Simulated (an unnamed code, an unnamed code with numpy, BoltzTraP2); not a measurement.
# NaAgBr2 (invented, CuAu-ordered zincblende type): Seebeck coefficient, 900 K against p-type doping, fitted and tested on a withheld row

System: NaAgBr2 (invented, CuAu-ordered zincblende type), 1 Na, 1 Ag and 2 Br in the cell, space group P-4m2. Cell as run: a = 4.546, b = 4.546, c = 6.114 Å, angles 90.0, 90.0, 90.0°, 4 atoms. From the study “NaAgBr2 (invented, CuAu-ordered zincblende type): band edges, effective masses and transport”.

Method: DFT PBEsol, scalar-relativistic, plane waves, PAW (unnamed code). Settings shared by all rows: cutoff 420 eV. Semilocal functionals usually give gaps that are too small, and light masses that are too light along with them. Spin–orbit coupling is left out, which can shift and split bands of the heavier elements. The structure was built on a prototype and is not known to exist; its stability against other structures was not tested.

Boltzmann transport in rigid bands with a constant relaxation time, without phonon drag. Mean of the diagonal.

Computed values, one withheld:

| p-type doping (cm⁻³) | Seebeck coefficient, 900 K (μV/K) |
| --- | --- |
| 1.000e17 | ? |
| 1.000e18 | 857.3 |
| 3.000e18 | 762.6 |
| 1.000e19 | 658.9 |
| 3.000e19 | 564.3 |
| 1.000e20 | 460.7 |
| 3.000e20 | 366.6 |
| 1.000e21 | 264.6 |

**Question.** What Seebeck coefficient, 900 K should the row at p-type doping = 1.000e17 cm⁻³ hold? Fit a suitable law to the other rows.

**Law.** For a non-degenerate semiconductor the Seebeck coefficient moves by (k/e) ln 10 = 198 μV/K for each decade of carriers, a straight line in log10 n. Only rows with |S| over 200 μV/K (a picked bound, near the onset of degeneracy) and past any maximum of |S| are used. In symbols, S = c0 + c1 log10 n, with Seebeck coefficient, 900 K in μV/K.

**Fit.** Least squares on 7 rows: the means are 19.4901 for log10 n and 562.143 for the value; the sums about the means are Sxx = 7.00091 and Sxy = -1384.31. So c1 = Sxy/Sxx = -197.733 and c0 = 562.143 − c1 × 19.4901 = 4415.99.

| p-type doping (cm⁻³) | log10 n | computed | fit | computed − fit |
| --- | --- | --- | --- | --- |
| 1.000e18 | 18 | 857.3 | 856.80 | 0.50 |
| 3.000e18 | 18.477 | 762.6 | 762.48 | 0.12 |
| 1.000e19 | 19 | 658.9 | 659.06 | -0.16 |
| 3.000e19 | 19.477 | 564.3 | 564.74 | -0.44 |
| 1.000e20 | 20 | 460.7 | 461.33 | -0.63 |
| 3.000e20 | 20.477 | 366.6 | 367.01 | -0.41 |
| 1.000e21 | 21 | 264.6 | 263.60 | 1.00 |

The slope is -198 μV/K a decade, 100 % of the non-degenerate 198.

**Prediction.** At p-type doping = 1.000e17 cm⁻³, log10 n = 17, so the law predicts 1054.53 μV/K. The computed value is 1055.4 μV/K, 0.87 above the prediction (0.1 % of it). The row lies beyond the fitted rows, so this is an extrapolation. The miss is 1.6 times the rms residual of the fit, 0.54.

Measured cost of this study's runs, whether or not they are used above (unnamed code, PBEsol, NaAgBr2, 4 atoms, cutoff 420 eV), all on 2 threads of Intel Xeon 6975P-C (Granite Rapids), shared host:

| run | k-mesh | dense mesh | runs | wall time |
| --- | --- | --- | --- | --- |
| SCF | 4×4×4 | – | 1 | 1.7 s |
| cell relaxation | 6×6×4 | – | 2 | 7.1 to 25 s each |
| SCF, dense-mesh levels and bands, from a saved state | 6×6×4 | 14×14×10 | 1 | 22 s |
| SCF and states at listed k-points, from a saved state | 6×6×4 | – | 1 | 16 s |

[Hosts, paths, dates, database ids (printed as entryN), source tags and the programs' standing remarks are cut or masked in the printed files.]
